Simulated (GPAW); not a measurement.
Entries from a set of simulations; values are calculated unless marked as measured.

N K ELNES/XANES of wurtzite (AlN)₁₋ₓ(ScN)ₓ at x = 0 from DFT. Symmetry: P6_3mc, No. 186, hexagonal system. Conventional cell: a = 3.112 Å, b = 3.112 Å, c = 4.982 Å, α = 90.00°, β = 90.00°, γ = 120.00°. Nearest to Al lie 4 N at 1.89 to 1.90 Å. Nearest to N lie 4 Al at 1.89 to 1.90 Å. Farther neighbours and most contacts between anions are not listed. The calculation used X-ray absorption from dipole matrix elements to empty bands, plane-wave PAW PBE (and 2 further levels or steps) in GPAW 26.7.0, with absorber element N, edge K, core hole XCH, cutoff 500 eV, 3×3×3 k-mesh, smearing width 0.04 eV, charge keyword -1 e, hole distance 4.982 Å, k mesh spectrum 4×4×4, empty bands 87, core width tabulated 0.1163 eV in one of its runs. The absorber and edge are N K, atom 2 of the ground-state input (counted from 1). The surroundings are 3 Al at 1.89 Å and 1 Al at 1.90 Å (tetrahedral), the highest intensity below 16 eV is 5.0 eV above the zero, height 2.27 and the photon energy of the zero, with the added terms is 399.4 eV (raw 407.3 eV; uncertain by a few eV). It took 6 runs, 2.2 min in all on 4 MPI ranks of AMD EPYC 9B45 (Zen 5), shared host (the runs of this entry). The N K edge of atom 2, with 3 Al at 1.89 Å and 1 Al at 1.90 Å (tetrahedral), has its highest intensity of the first 16 eV at 5.0 eV above the zero, near 404 eV in photon energy (uncertain by a few eV), 2.3 times the mean level of the first 20 eV (Gaussian full width 0.9 eV up to 4 eV, rising linearly to 3.5 eV at 25 eV). At the N K edge of atom 2 polarisation matters most near 4.6 eV, where the curves differ by 0.9 on this scale. The holes are only 5.0 Å apart, so the shape is probably not converged with cell size; no larger cell was run here. The mesh is coarse (0.32 Å⁻¹ between points), so small maxima may be mesh ripples.

[Hosts, paths, dates, database ids (printed as entryN), source tags and the programs' standing remarks are cut or masked in the printed files.]

[Lists of maxima count a maximum above −3 eV only where it reaches 4 % of the highest in the window and stands out from its surroundings by 2 % of it (1.5 % where it reaches 55 %); shoulders and weaker maxima are passed over, and of the rest the first, up to two pre-edge ones and the few strongest are named.]
